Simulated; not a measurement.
# Stack of Ga2Se2 under silicene, upper layer turned by 180° in a perpendicular field, part 3 of 3

Wanted: the out-of-plane response of the stack of Ga2Se2 under silicene, upper layer turned by 180°. A positive field points along +c.

Plane-wave DFT, PBE-D3(BJ), built-in PAW (the session's first sound run).

So far. Step 8 (Single point, field 0.35 V/Å): The dipole is 0.248 e·Å, 0.246 e·Å from its value without field, and the gap 0.167 eV.

### 9. Response, atoms held

This step: plane-wave DFT, PBE-D3(BJ), built-in PAW; response to a field along the normal, atoms held.

The dipoles give the slope, and the difference of two potentials shows where the field is screened.

Numbers from this step:

* equivalent conductor thickness p/(ε₀AE): 10.16 Å
* distance between the outer atoms: 8.307 Å

Table of dipole of the cell by applied field:

| applied field (V/Å) | dipole of the cell (e·Å) |
| --- | --- |
| -0.200 | -0.139 |
| -0.100 | -0.0684 |
| 0.000 | 0.00182 |
| 0.100 | 0.0721 |
| 0.200 | 0.142 |
| 0.350 | 0.248 |

Local field over the applied field, running mean. From the potentials at -0.1 and 0.1 V/Å; running mean over 2.5 Å. Local field over applied field against z:

z (Å), local field over applied field and a bar:
```
        5      0.995 ##############################
        6      0.962 #############################
        7      0.794 ########################
        8      0.456 #############
        9      0.148 ###
       10      0.069 #
       11      0.093 #
       12      0.080 #
       13      0.058 
       14      0.105 ##
       15      0.162 ###
       16      0.125 ##
       17      0.052 
       18      0.255 ######
       19      0.608 ##################
       20      0.900 ###########################
       21      0.984 ##############################
       22      0.998 ##############################
```

The induced electron density oscillates, so the rows of the table below give means over windows of 1 Å about each position, cut where the curve ends. Its maxima inside the range that stand out by 2 % of the span (Å: e/Å³ per V/Å): 8.0: 0.00348, 11.0: 6.5e-4, 12.6: 0.00115, 15.8: 0.00190, 17.4: 7.6e-4. Its minima: 10.2: -0.00133, 11.8: -5.3e-4, 14.6: -0.00133, 16.7: -6.7e-4, 18.4: -0.00390.

Electrons, planar mean, per unit field. Induced electron density against z; means over each step:

| z (Å) | induced electron density (e/Å³ per V/Å) |
| --- | --- |
| 5 | 2.6e-5 |
| 6 | 2.1e-4 |
| 7 | 0.00131 |
| 8 | 0.00299 |
| 9 | 9.6e-4 |
| 10 | -6.8e-4 |
| 11 | 2.6e-4 |
| 12 | 8.4e-6 |
| 13 | 3.7e-4 |
| 14 | -8.6e-4 |
| 15 | -3.7e-4 |
| 16 | 0.00124 |
| 17 | 2.0e-5 |
| 18 | -0.00225 |
| 19 | -0.00256 |
| 20 | -5.9e-4 |
| 21 | -8.6e-5 |
| 22 | -1.2e-5 |

The smaller of the gaps on the path and on the k-mesh, counted as 0 under 0.03 eV. Gap against applied field:

| applied field (V/Å) | gap (eV) |
| --- | --- |
| -0.200 | 0.122 |
| -0.100 | 0.130 |
| 0.000 | 0.138 |
| 0.100 | 0.146 |
| 0.200 | 0.154 |
| 0.350 | 0.167 |

By hand: between -0.1 and 0.1 V/Å the dipole changes by 0.1405 e·Å, a slope of 0.7026 e·Å²/V. A perfect conductor of thickness t has p = ε₀AEt, so t = 180.95 × 0.7026 / 12.520 = 10.16 Å (e/ε₀ = 180.95 V·Å, A in Å²).

The induced dipole is that of a conductor 10.16 Å thick.

### 10. With spin-orbit coupling

This step: plane-wave DFT, PBE, fully relativistic PAW with spin-orbit coupling.

Heavy atoms split their bands by spin-orbit coupling, so this run uses fully relativistic files and two-component states.

input.yaml

```yaml
crystal:
  lattice:
    - [3.8021811385, 0.0, 0.0]
    - [-1.9010905693, 3.2927854558, 0.0]
    - [0.0, 0.0, 26.3073898523]
  atoms:
    - { symbol: Se, position: [0.3333333333, 0.6666666667, 0.3421091963] }
    - { symbol: Ga, position: [0.0, 0.0, 0.3864531303] }
    - { symbol: Ga, position: [0.0, 0.0, 0.479490601] }
    - { symbol: Se, position: [0.3333333333, 0.6666666667, 0.5240333748] }
    - { symbol: Si, position: [0.6666666667, 0.3333333333, 0.63689718] }
    - { symbol: Si, position: [0.0, 0.0, 0.6578908037] }
kpoints:
  mp_grid: { grid: [12, 12, 1] }
  band_path: { path: [[0, 0, 0], [0.12, 0, 0]], npoints: 24 }
hamiltonian:
  xc: pbe
  pseudopotentials: { kind: paw_fr }
magnetization:
  noncollinear: true
  spin_orbit: true
scf:
  occupations: { method: fermi_dirac, width: 0.02585 }
  convergence: { dr2_threshold: 1.0e-09 }
efield:
  axis: 3
  dipole_correction: true
  ramp_position: 0.97
  ramp_width: 0.06
  amplitude: 0
output:
  write_potential: true
  write_density: true
  volumetric_format: npy
```

Launch:

```bash
dft run input.yaml --threads 4 --pin off --max-ram 6144MiB --backend cpu --events-out ev --progress --plain --runs-dir out
```

Numbers of over 12 decimals in the logs are rounded to 6 here.

The program printed:

```text
[...]
non-collinear run that drives no moment, with spin-orbit: no starting moment large enough to seed its density (crystal.atoms[].spin), no starting occupations that ask for one, no magnetisation constraint and no magnetic field, so the semilocal B_xc is pinned to zero
Crystal: 6 atoms, lattice volume = 329.362 Å³
Basis set: ecut = 420 eV, 6459 PW (Γ)
Bands: 80, of which v1, the nominal top of the filled ones, is band 66 counted from 1 (65 counted from 0)
Symmetry: 6 space group operations + 6 with time reversal
[...]
k-points: 19 of 144 (time reversal used)
Projection manifold: j_resolved (fully-relativistic pseudo-atomic orbitals)
[...]
SCF iter   1: F=—  HF=-19777.931970 eV  |F-HF|=—  |Δ(HF+E_count)|=         —  Δρ=2.40e-2  dr2=2.19e0  dr2_m=0.00e0 (ungated)  ethr=3.10e-3  |M|=0.00e0 ∫|m|=0.00e0 μB  |m|>n=0.0e0 m-floor=0.0e0 τ_xc=0.0e0  β_m=1.00  p=-0.000 e·Å  D=-8.10e-7 V/Å  ΔV_dip=0.00 eV  dr2_dipole=1.07e-2  V_vac-E_F(+/−)=6.07/6.07 eV  ⟨swp⟩=9.0  Hψ=8198  notcnv=0  defer=6
[...]
spin=Noncollinear: LDOS preconditioning applied to the charge; magnetization (m_x, m_y, m_z) channels mix plain (no charge-response kernel on spin).
SCF iter   2: F=—  HF=-19777.931748 eV  |F-HF|=—  |Δ(HF+E_count)|=   2.22e-4  Δρ=1.52e-2  dr2=2.13e0  dr2_m=0.00e0 (ungated)  ethr=3.10e-3  |M|=0.00e0 ∫|m|=0.00e0 μB  |m|>n=0.0e0 m-floor=0.0e0 τ_xc=0.0e0  β_m=0.46  p=0.009 e·Å  D=4.69e-3 V/Å  ΔV_dip=-0.12 eV  dr2_dipole=8.49e-3  V_vac-E_F(+/−)=4.29/4.42 eV  ⟨swp⟩=3.0  Hψ=2844  notcnv=0  defer=154
[...]
spin=Noncollinear: Resta preconditioning applied to the charge; magnetization (m_x, m_y, m_z) channels mix plain (no charge-response kernel on spin).
SCF iter   3: F=—  HF=-19777.369667 eV  |F-HF|=—  |Δ(HF+E_count)|=   5.62e-1  Δρ=5.10e-3  dr2=1.08e-1  dr2_m=0.00e0 (ungated)  ethr=3.10e-3  |M|=0.00e0 ∫|m|=0.00e0 μB  |m|>n=0.0e0 m-floor=0.0e0 τ_xc=0.0e0  β_m=0.47  p=0.007 e·Å  D=3.69e-3 V/Å  ΔV_dip=-0.10 eV  dr2_dipole=3.60e-3  V_vac-E_F(+/−)=4.93/5.03 eV  ⟨swp⟩=3.1  Hψ=2751  notcnv=0  defer=134
[...]
SCF iter  13: F=-19777.355883 eV  HF=-19777.355883 eV  |F-HF|=3.46e-10  |Δ(HF+E_count)|=  7.02e-10  Δρ=3.08e-7  dr2=4.00e-10  dr2_m=0.00e0 (ungated)  ethr=1.52e-12  |M|=0.00e0 ∫|m|=0.00e0 μB  |m|>n=0.0e0 m-floor=0.0e0 τ_xc=0.0e0  p=0.002 e·Å  D=9.58e-4 V/Å  ΔV_dip=-0.03 eV  dr2_dipole=1.67e-12  V_vac-E_F(+/−)=4.78/4.81 eV  ⟨swp⟩=11.9  Hψ=6827  notcnv=0
SCF 1 converged in 13 iterations: F = -19777.355883 eV  dr2 = 4.00e-10
[...]
SCF converged after 13 iterations
Magnetization: |M| = 0.0000 μB,  M = (+0.0000, +0.0000, +0.0000) μB
Absolute magnetization: 0.0000 μB (∫|m|)
  site 0: m = (+0.0000, +0.0000, +0.0000) μB, |m| = 0.0000 μB  (R = 1.03 Å)
  site 1: m = (+0.0000, +0.0000, +0.0000) μB, |m| = 0.0000 μB  (R = 1.01 Å)
  site 2: m = (+0.0000, +0.0000, +0.0000) μB, |m| = 0.0000 μB  (R = 1.01 Å)
  site 3: m = (+0.0000, +0.0000, +0.0000) μB, |m| = 0.0000 μB  (R = 1.03 Å)
  site 4: m = (+0.0000, +0.0000, +0.0000) μB, |m| = 0.0000 μB  (R = 0.93 Å)
  site 5: m = (+0.0000, +0.0000, +0.0000) μB, |m| = 0.0000 μB  (R = 0.93 Å)
Free energy (F): -19777.355883 eV
[...]
Internal energy: -19777.355537 eV  (E = F + TS)
E sigma→0 (E₀):  -19777.355710 eV
Entropy (-TS):   -0.000346 eV (-0.058 meV/atom)
Fermi energy:    0.227147 eV
Dipole field:    D = 0.000959 V/Å  (p = 0.001746 e·Å, saw-weighted, corrected)
Work function:   Φ+ = 4.7843 eV   Φ− = 4.8096 eV
[...]
--- Band table (eV; the first three rows and the last of 19) ---
  k-point 0: bands = [... 62 lower, -0.5978, -0.5978, -0.5633, -0.5633, 1.1309, 1.1309, 2.0462, 2.0462, ... 10 higher]
  k-point 1: bands = [... 62 lower, -0.7305, -0.7304, -0.5907, -0.5592, 1.5767, 1.5817, 2.4675, 2.4739, ... 10 higher]
  k-point 2: bands = [... 62 lower, -1.0730, -1.0726, -0.6276, -0.6071, 2.1139, 2.1193, 2.4138, 2.4179, ... 10 higher]
  k-point 18: bands = [... 62 lower, -2.1731, -2.1682, 0.1547, 0.1616, 0.2955, 0.2964, 1.9726, 2.0159, ... 10 higher]
```

Run time: 97 s. Hardware: 4 threads of Arm Neoverse V2, shared host; peak memory 2.6 GiB; 6.4 min of CPU time.

This step gave:

| Property | Result |
| --- | --- |
| energy at zero smearing | -19777.3557 eV |
| dipole along the normal | 0.001746 e·Å |
| gap along the path | 1.689 eV |
| smallest direct gap along the path | 1.694 eV |
| step between the vacuum levels | -0.02524 eV |
| gap, the smaller of path and mesh | 0.1340 eV |

Electronic bands along the path, in eV, zero at the Fermi level of the run, which the smearing sets inside the gap:

| point | band 63 | band 64 | band 65 | band 66 | band 67 | band 68 | band 69 | band 70 |
| --- | --- | --- | --- | --- | --- | --- | --- | --- |
| Γ | -0.82 | -0.82 | -0.79 | -0.79 | 0.90 | 0.90 | 1.82 | 1.82 |
| halfway | -0.89 | -0.89 | -0.83 | -0.79 | 1.16 | 1.17 | 2.07 | 2.07 |
| end | -1.10 | -1.10 | -0.82 | -0.79 | 1.64 | 1.65 | 2.39 | 2.39 |

The gap is 0.13 eV. The band edges sampled here don't span that gap, so no ionisation energy or affinity is read off.

### 11. Spin splitting near the zone centre, field 0

This step: plane-wave DFT, PBE, fully relativistic PAW with spin-orbit coupling; spin splitting near the zone centre.

Levels that meet at the zone centre are followed outwards; a split that grows in proportion to k gives the Rashba parameter as ΔE/2k.

This step gave:

| Quantity | Value |
| --- | --- |
| largest split over 2k that stays linear in k | 0.5485 eV Å |

Groups of levels that meet at the zone centre and whose split, tested at two k, grows in proportion to k or stays under 1 meV; groups that fail this test are left out. Spin splitting, by row:

| level at the first point (eV from the Fermi level) | states | split at k = 0.029 1/A (eV) | split over 2k (eV Å) |
| --- | --- | --- | --- |
| -1.816 | 2 | 0.0157 | 0.2743 |
| -1.704 | 2 | 0.0314 | 0.5485 |
| -0.825 | 2 | 0.0074 | 0.1293 |
| 0.9038 | 2 | 0.002 | 0.03494 |
| 1.819 | 2 | 0.0012 | 0.02096 |

### 12. With spin-orbit coupling, field -0.2 V/Å

This step: plane-wave DFT, PBE, fully relativistic PAW with spin-orbit coupling.

The same in a field along the normal.

Changes to input.yaml since step 10:

```diff
@@ -29,3 +29,3 @@
   ramp_width: 0.06
-  amplitude: 0
+  amplitude: -0.2
 output:
```

The program printed:

```text
[...]
Crystal: 6 atoms, lattice volume = 329.362 Å³
Basis set: ecut = 420 eV, 6459 PW (Γ)
Bands: 80, of which v1, the nominal top of the filled ones, is band 66 counted from 1 (65 counted from 0)
Symmetry: 6 space group operations + 6 with time reversal
[...]
k-points: 19 of 144 (time reversal used)
[...]
k-point 1: bands = [... 62 lower, -0.8231, -0.8230, -0.5748, -0.5490, 1.5942, 1.5961, 2.4882, 2.4990, ... 10 higher]
  k-point 2: bands = [... 62 lower, -1.1639, -1.1633, -0.6145, -0.5983, 2.1217, 2.1262, 2.4127, 2.4178, ... 10 higher]
  k-point 18: bands = [... 62 lower, -2.1439, -2.1399, 0.0704, 0.0770, 0.1952, 0.1960, 1.9907, 2.0343, ... 10 higher]
[key lines of the parts left out:]
SCF converged after 13 iterations
Magnetization: |M| = 0.0000 μB,  M = (+0.0000, +0.0000, +0.0000) μB
Free energy (F): -19777.369588 eV
Fermi energy:    0.134722 eV
Dipole field:    D = -0.076258 V/Å  (p = -0.138802 e·Å, saw-weighted, corrected)
```

Run time: 96 s. Hardware: 4 threads; peak memory 2.6 GiB.

This step gave:

```
energy at zero smearing            : -19777.3694 eV
dipole along the normal            : -0.1388 e·Å
gap along the path                 : 1.695 eV
smallest direct gap along the path : 1.747 eV
gap, the smaller of path and mesh  : 0.1182 eV
```

The dipole is -0.139 e·Å, and the gap 0.118 eV.

### 13. Spin splitting near the zone centre, field -0.2 V/Å

This step: plane-wave DFT, PBE, fully relativistic PAW with spin-orbit coupling; spin splitting near the zone centre.

Numbers from this step:

```yaml
largest_split_over_2k_that_stays_linear_in_k: 0.5992 eV Å
```

### 14. The same run with other settings: efield.amplitude = -0.05

This step: plane-wave DFT, PBE-D3(BJ), built-in PAW.

A run with a changed input: it repeats the earlier run at 0.1 V/Å with efield.amplitude from 0.1 to -0.05.

input.yaml, the sections that differ from step 12:

```yaml
kpoints:
  mp_grid: { grid: [12, 12, 1] }
  band_path:
    path: [[0, 0, 0], [0.5, 0, 0], [0.33333333, 0.33333333, 0], [0, 0, 0]]
    npoints: 16
hamiltonian:
  xc: pbe
  dispersion: d3bj
scf:
  occupations: { method: fermi_dirac, width: 0.02585 }
  convergence: { dr2_threshold: 1.0e-10 }
efield:
  axis: 3
  dipole_correction: true
  ramp_position: 0.97
  ramp_width: 0.06
  amplitude: -0.05
# crystal, output: as in step 12
# magnetization: removed
```

The program printed:

```text
[...]
Crystal: 6 atoms, lattice volume = 329.362 Å³
Basis set: ecut = 420 eV, 6459 PW (Γ)
Bands: 40, of which v1, the nominal top of the filled ones, is band 33 counted from 1 (32 counted from 0)
Symmetry: 6 space group operations
[...]
k-points: 19 of 144 (time reversal used)
[...]
SCF iter   1: F=—  HF=-19779.025837 eV  |F-HF|=—  |Δ(HF+E_count)|=         —  Δρ=2.38e-2  dr2=2.15e0  ethr=3.10e-3  p=-0.037 e·Å  D=-2.05e-2 V/Å  ΔV_dip=0.54 eV  dr2_dipole=7.93e-3  V_vac-E_F(+/−)=5.73/6.40 eV  ⟨swp⟩=8.6  Hψ=3602  notcnv=0
[...]
SCF iter  15: F=-19778.455886 eV  HF=-19778.455886 eV  |F-HF|=0.00e0  |Δ(HF+E_count)|=  3.64e-11  Δρ=3.36e-8  dr2=1.97e-11  ethr=1.00e-12  p=-0.033 e·Å  D=-1.83e-2 V/Å  ΔV_dip=0.48 eV  dr2_dipole=9.97e-12  V_vac-E_F(+/−)=4.44/5.17 eV  ⟨swp⟩=2.3  Hψ=1376  notcnv=0
SCF 1 converged in 15 iterations: F = -19778.455886 eV  dr2 = 1.97e-11
[...]
SCF converged after 15 iterations
Free energy (F): -19778.455886 eV
[...]
Internal energy: -19778.455522 eV  (E = F + TS)
E sigma→0 (E₀):  -19778.455704 eV
Entropy (-TS):   -0.000364 eV (-0.061 meV/atom)
Fermi energy:    0.204482 eV
Dipole field:    D = -0.018305 V/Å  (p = -0.033318 e·Å, saw-weighted, corrected)
Work function:   not extracted (applied field tilts the vacuum); planar V_es + V_field profile in the machine report
[...]
--- Band table (eV; the first three rows and the last of 19) ---
  k-point 0: bands = [... 29 lower, -1.2926, -0.6473, -0.6033, -0.6033, 1.1323, 2.0527, 2.8129, 3.4871, ... 3 higher]
  k-point 1: bands = [... 29 lower, -1.3961, -1.2215, -0.7530, -0.5910, 1.5808, 2.4769, 3.0633, 3.3394, ... 3 higher]
  k-point 2: bands = [... 29 lower, -1.8506, -1.6547, -1.0946, -0.6261, 2.1185, 2.4176, 2.7875, 3.4427, ... 3 higher]
  k-point 18: bands = [... 29 lower, -2.8480, -2.3544, -2.1754, 0.1376, 0.2714, 1.9983, 2.5740, 3.6009, ... 3 higher]
```

Wall time 15 s (4 threads); peak memory 0.78 GiB.

Numbers from this step:

```yaml
energy_at_zero_smearing: -19778.4557 eV
dipole_along_the_normal: -0.03332 e·Å
gap_along_the_path: 0.1338 eV
smallest_direct_gap_along_the_path: 0.1338 eV
gap_the_smaller_of_path_and_mesh: 0.1338 eV
```

The electronic bands at the labelled points (eV, zero at the Fermi level of the run, which the smearing sets inside the gap):

| point | band 30 | band 31 | band 32 | band 33 | band 34 | band 35 | band 36 | band 37 |
| --- | --- | --- | --- | --- | --- | --- | --- | --- |
| Γ | -1.50 | -0.85 | -0.81 | -0.81 | 0.93 | 1.85 | 2.61 | 3.28 |
| halfway | -2.17 | -1.99 | -1.67 | -1.04 | 1.67 | 1.85 | 2.18 | 3.07 |
| M | -2.69 | -2.37 | -2.23 | -0.97 | 0.51 | 1.35 | 1.43 | 1.81 |
| halfway | -3.29 | -2.51 | -2.34 | -0.68 | 0.70 | 1.85 | 2.07 | 3.29 |
| K | -3.05 | -2.56 | -2.38 | -0.07 | 0.07 | 1.79 | 2.37 | 3.40 |
| halfway | -2.75 | -2.48 | -1.80 | -1.08 | 2.31 | 2.44 | 2.48 | 3.47 |
| Γ | -1.50 | -0.85 | -0.81 | -0.81 | 0.93 | 1.85 | 2.61 | 3.28 |

| quantity | this run | earlier run | difference |
| --- | --- | --- | --- |
| dipole along the normal (e·Å) | -0.03332 | 0.07210 | -0.11 |
| gap along the path (eV) | 0.1338 | 0.1461 | -0.012 |
| smallest direct gap along the path (eV) | 0.1338 | 0.1461 | -0.012 |

The applied field differs, and the slope found earlier predicts a dipole of -0.0334 e·Å; this run gives -0.0333 e·Å, in line with it.

Besides the dipole, what moves beyond 0.01 in its unit (for the dipole 0.5 % and 5e-5 e·Å): gap along the path (-0.0123 eV) and smallest direct gap along the path (-0.0123 eV).

### 15. Varying the input

This step: plane-wave DFT, PBE-D3(BJ), built-in PAW, but for the change named below.

Another changed input: it repeats the earlier run at 0.1 V/Å with hamiltonian.pseudopotentials to kind: nc, accuracy: standard.

Changes to input.yaml since step 14:

```diff
@@ -20,2 +20,3 @@
   dispersion: d3bj
+  pseudopotentials: { kind: nc, accuracy: standard }
 scf:
@@ -28,3 +29,3 @@
   ramp_width: 0.06
-  amplitude: -0.05
+  amplitude: 0.1
 output:
```

The program printed:

```text
[...]
Crystal: 6 atoms, lattice volume = 329.362 Å³
Basis set: ecut = 1170.089609 eV, 30003 PW (Γ)
Bands: 40, of which v1, the nominal top of the filled ones, is band 33 counted from 1 (32 counted from 0)
Symmetry: 6 space group operations
[...]
k-points: 19 of 144 (time reversal used)
[...]
SCF iter   1: F=—  HF=-10993.379096 eV  |F-HF|=—  |Δ(HF+E_count)|=         —  Δρ=2.34e-2  dr2=2.25e0  ethr=3.10e-3  p=0.074 e·Å  D=4.09e-2 V/Å  ΔV_dip=-1.08 eV  dr2_dipole=1.50e-2  V_vac-E_F(+/−)=6.68/5.34 eV  ⟨swp⟩=11.6  Hψ=4113  notcnv=0
[...]
SCF iter  14: F=-10992.768496 eV  HF=-10992.768496 eV  |F-HF|=8.00e-11  |Δ(HF+E_count)|=  9.64e-11  Δρ=6.35e-8  dr2=2.78e-11  ethr=1.00e-12  p=0.073 e·Å  D=3.98e-2 V/Å  ΔV_dip=-1.05 eV  dr2_dipole=1.10e-12  V_vac-E_F(+/−)=5.42/4.05 eV  ⟨swp⟩=12.9  Hψ=2447  notcnv=0
SCF 1 converged in 14 iterations: F = -10992.768496 eV  dr2 = 2.78e-11
[...]
SCF converged after 14 iterations
Free energy (F): -10992.768496 eV
[...]
Internal energy: -10992.768184 eV  (E = F + TS)
E sigma→0 (E₀):  -10992.768340 eV
Entropy (-TS):   -0.000311 eV (-0.052 meV/atom)
Fermi energy:    0.476786 eV
Dipole field:    D = 0.039837 V/Å  (p = 0.072510 e·Å, saw-weighted, corrected)
Work function:   not extracted (applied field tilts the vacuum); planar V_es + V_field profile in the machine report
[...]
--- Band table (eV; the first three rows and the last of 19) ---
  k-point 0: bands = [... 29 lower, -1.1130, -0.4610, -0.3147, -0.3147, 1.3180, 2.2383, 3.0806, 3.8126, ... 3 higher]
  k-point 1: bands = [... 29 lower, -1.2159, -0.9388, -0.4655, -0.3992, 1.7659, 2.6637, 3.3367, 3.6067, ... 3 higher]
  k-point 2: bands = [... 29 lower, -1.6509, -1.4731, -0.8092, -0.4325, 2.3089, 2.6170, 3.0525, 3.7326, ... 3 higher]
  k-point 18: bands = [... 29 lower, -2.6509, -2.1747, -1.9811, 0.4039, 0.5496, 2.1807, 2.7591, 3.8004, ... 3 higher]
```

It took 59 s on 4 threads; peak memory 2.4 GiB.

Numbers from this step:

```yaml
energy_at_zero_smearing: -10992.7683 eV
dipole_along_the_normal: 0.07251 e·Å
gap_along_the_path: 0.1457 eV
smallest_direct_gap_along_the_path: 0.1457 eV
gap_the_smaller_of_path_and_mesh: 0.1457 eV
```

The electronic bands at the labelled points (eV, zero at the Fermi level of the run, which the smearing sets inside the gap):

| point | band 30 | band 31 | band 32 | band 33 | band 34 | band 35 | band 36 | band 37 |
| --- | --- | --- | --- | --- | --- | --- | --- | --- |
| Γ | -1.59 | -0.94 | -0.79 | -0.79 | 0.84 | 1.76 | 2.60 | 3.34 |
| halfway | -2.26 | -2.02 | -1.66 | -1.12 | 1.61 | 1.76 | 2.17 | 3.08 |
| M | -2.77 | -2.46 | -2.23 | -0.98 | 0.49 | 1.25 | 1.42 | 1.78 |
| halfway | -3.34 | -2.58 | -2.43 | -0.68 | 0.70 | 1.76 | 1.98 | 3.29 |
| K | -3.13 | -2.65 | -2.46 | -0.07 | 0.07 | 1.70 | 2.28 | 3.32 |
| halfway | -2.83 | -2.47 | -1.83 | -1.14 | 2.27 | 2.35 | 2.42 | 3.37 |
| Γ | -1.59 | -0.94 | -0.79 | -0.79 | 0.84 | 1.76 | 2.60 | 3.34 |

| quantity | this run | earlier run | difference |
| --- | --- | --- | --- |
| dipole along the normal (e·Å) | 0.07251 | 0.07210 | 4.1e-4 |
| gap along the path (eV) | 0.1457 | 0.1461 | -3.7e-4 |
| smallest direct gap along the path (eV) | 0.1457 | 0.1461 | -3.7e-4 |

What moves beyond 0.01 in its unit (for the dipole 0.5 % and 5e-5 e·Å): dipole along the normal (+0.000415 e·Å).

### 16. Summary of results

| Quantity | Value |
| --- | --- |
| gap without field | 0.138 eV |
| ionisation energy, upper face | 4.85 eV |
| electron affinity, upper face | 4.72 eV |
| step between the vacuum levels | -0.0263 eV |
| equivalent conductor thickness, atoms held | 10.2 Å |
| largest split over 2k that stays linear in k at 0 V/Å | 0.549 eV Å |
| largest split over 2k that stays linear in k at -0.2 V/Å | 0.599 eV Å |

What this shows: The induced dipole equals that of a perfect conductor 10.16 Å thick, while the outer atoms lie 8.31 Å apart; an out-of-plane ε follows only once a thickness t is chosen, by 1 − 1/ε = 10.16 Å / t. The two faces differ: the vacuum level above lies 0.03 eV lower than the one below. The gap goes from 0.14 eV to 0.17 eV at 0.35 V/Å. Semilocal functionals give gaps that are too small, and excitons are not included. The field series itself is without spin-orbit coupling.

[Logs are printed without paths, hosts, clocks, repeated set-up lines and the standing remarks that a program may print on its own settings, such as how far it seeks lower states.]

[Hosts, paths, dates, database ids (printed as entryN), source tags and the programs' standing remarks are cut or masked in the printed files.]

[Maps of the electrostatic potential energy from the program leave out the sawtooth potential of an applied field or a dipole correction, so their vacuum need not be flat; planar profiles and work functions include it.]
